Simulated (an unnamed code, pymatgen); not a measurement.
# Powder pattern of CoCuAs2Se2

Space group P2/m (no. 10), a = 4.9343 Å, b = 3.6974 Å, c = 5.8495 Å, β = 91.45°.

```
site  atom       x    y       z
  2m    Se  0.8048    0  0.3562
  2n    As  0.2899  1/2  0.1133
  1h    Cu     1/2  1/2     1/2
  1a    Co       0    0       0
```

The structure is made up (other elements in a known structure type) and was relaxed with DFT (PBE) in that symmetry; it need not be stable.

Give the powder pattern for Cu Kα1 X-rays, λ = 1.54056 Å, 2θ from 0° to 45° (lines of intensity 0.5 or more; isotropic B of 0.66 Å² (Se), 0.67 Å² (As), 0.59 Å² (Cu) and 0.66 Å² (Co)).

| 2θ (°) | d (Å) | I | hkl |
| --- | --- | --- | --- |
| 15.139 | 5.8476 | 0.9 | 001 |
| 23.277 | 3.8183 | 4.8 | 1 0 -1 |
| 23.872 | 3.7243 | 14.8 | 101 |
| 28.539 | 3.1251 | 16.2 | 011 |
| 30.183 | 2.9586 | 100.0 | 110 |
| 30.550 | 2.9238 | 13.3 | 002 |
| 33.716 | 2.6562 | 75.5 | 1 1 -1 |
| 34.142 | 2.6239 | 58.8 | 111 |
| 35.257 | 2.5435 | 46.4 | 1 0 -2 |
| 36.074 | 2.4878 | 61.6 | 102 |
| 36.397 | 2.4664 | 9.4 | 200 |
| 39.251 | 2.2934 | 4.3 | 012 |
| 39.252 | 2.2933 | 12.4 | 2 0 -1 |
| 39.999 | 2.2522 | 3.9 | 201 |
| 43.133 | 2.0956 | 10.4 | 1 1 -2 |
| 43.825 | 2.0640 | 10.9 | 112 |

The strongest lines are 110 at 30.18°, 1 1 -1 at 33.72° and 102 at 36.07°. Calculated with pymatgen: kinematic powder X-ray diffraction, neutral independent atoms without anomalous dispersion, Lorentz-polarisation factor of an unpolarised beam without monochromator.

Intensity goes as |F|² × multiplicity × Lorentz-polarisation factor, with F = Σ f exp(−B s²) × Σ exp 2πi(hx + ky + lz) over the elements, s = sin θ/λ (f in electrons):

| hkl | s (Å⁻¹) | Se: f·T × phase sum | As: f·T × phase sum | Cu: f·T × phase sum | Co: f·T × phase sum | abs F | m | LP | I |
| --- | --- | --- | --- | --- | --- | --- | --- | --- | --- |
| 110 | 0.169 | 27.78 × (0.68) | 26.98 × (0.50) | 24.28 × (1.00) | 21.80 × (1.00) | 78.2 | 4 | 26.7 | 100.0 |
| 200 | 0.203 | 26.14 × (-1.54) | 25.43 × (-1.75) | 22.89 × (1.00) | 20.45 × (1.00) | 41.6 | 2 | 17.8 | 9.4 |
| 011 | 0.160 | 28.24 × (-1.24) | 27.41 × (-1.51) | 24.65 × (1.00) | 22.17 × (1.00) | 29.6 | 4 | 30.1 | 16.2 |

For 110, |F| is 50 % of what all atoms in phase would give; for 011 it is 19 %.

Predict the lines for neutrons of λ = 1.5402 Å, 10° to 60° (lines of intensity 1 or more), with no thermal factor.

| 2θ (°) | d (Å) | I | hkl |
| --- | --- | --- | --- |
| 15.135 | 5.8476 | 9.0 | 001 |
| 17.964 | 4.9327 | 2.4 | 100 |
| 23.867 | 3.7244 | 8.7 | 101 |
| 28.532 | 3.1251 | 18.4 | 011 |
| 30.175 | 2.9586 | 63.7 | 110 |
| 30.542 | 2.9238 | 6.2 | 002 |
| 33.707 | 2.6562 | 100.0 | 1 1 -1 |
| 34.134 | 2.6239 | 28.0 | 111 |
| 35.248 | 2.5435 | 27.5 | 1 0 -2 |
| 36.065 | 2.4878 | 75.0 | 102 |
| 36.389 | 2.4664 | 11.8 | 200 |
| 39.241 | 2.2934 | 13.1 | 012 |
| 39.242 | 2.2933 | 18.8 | 2 0 -1 |
| 39.989 | 2.2522 | 1.8 | 201 |
| 43.122 | 2.0956 | 12.1 | 1 1 -2 |
| 43.814 | 2.0640 | 5.0 | 112 |
| 44.090 | 2.0518 | 3.2 | 210 |
| 46.550 | 1.9489 | 42.2 | 2 1 -1 |
| 47.203 | 1.9235 | 73.7 | 211 |
| 47.579 | 1.9091 | 8.8 | 2 0 -2 |
| 48.856 | 1.8622 | 2.3 | 202 |
| 49.235 | 1.8487 | 57.4 | 020 |
| 49.812 | 1.8287 | 16.6 | 1 0 -3 |
| 50.740 | 1.7974 | 5.4 | 103 |
| 51.810 | 1.7627 | 1.8 | 021 |
| 53.054 | 1.7243 | 66.1 | 013 |
| 53.998 | 1.6963 | 15.2 | 2 1 -2 |
| 55.166 | 1.6632 | 17.4 | 212 |
| 55.428 | 1.6559 | 3.8 | 121 |
| 55.856 | 1.6442 | 3.0 | 300 |
| 56.045 | 1.6391 | 22.0 | 1 1 -3 |
| 56.902 | 1.6165 | 13.1 | 113 |
| 57.804 | 1.5934 | 18.8 | 3 0 -1 |
| 58.644 | 1.5725 | 18.0 | 301 |
| 59.055 | 1.5626 | 3.9 | 022 |
| 59.649 | 1.5484 | 10.7 | 2 0 -3 |

The strongest lines are 1 1 -1 at 33.71°, 102 at 36.06° and 211 at 47.20°. These are simulated lines (pymatgen; kinematic powder neutron diffraction, constant wavelength, bound coherent scattering lengths of natural elements, Lorentz factor 1/(sin² θ cos θ), nuclear scattering alone).

Scattering powers: Se Z = 34, b = 7.97 fm, As Z = 33, b = 6.58 fm, Cu Z = 29, b = 7.718 fm and Co Z = 27, b = 2.49 fm.

What the underlying runs cost (CoCuAs2Se2), all on 4 threads of AMD EPYC 7B13 (Zen 3), shared host:

| program | run | level | atoms | k-mesh | cutoff | wall time |
| --- | --- | --- | --- | --- | --- | --- |
| pymatgen | X-ray powder pattern | – | – | – | – | 1.9 s |
| pymatgen | neutron powder pattern | – | – | – | – | 1.6 s |
| unnamed code | cell relaxation | PBE, spin-polarised | 6 | 5×7×5 | 420 eV | 1.7 min |

[Logs are printed without paths, hosts, clocks, repeated set-up lines and the standing remarks that a program may print on its own settings, such as how far it seeks lower states.]

[A formula made up here can match a known compound.]
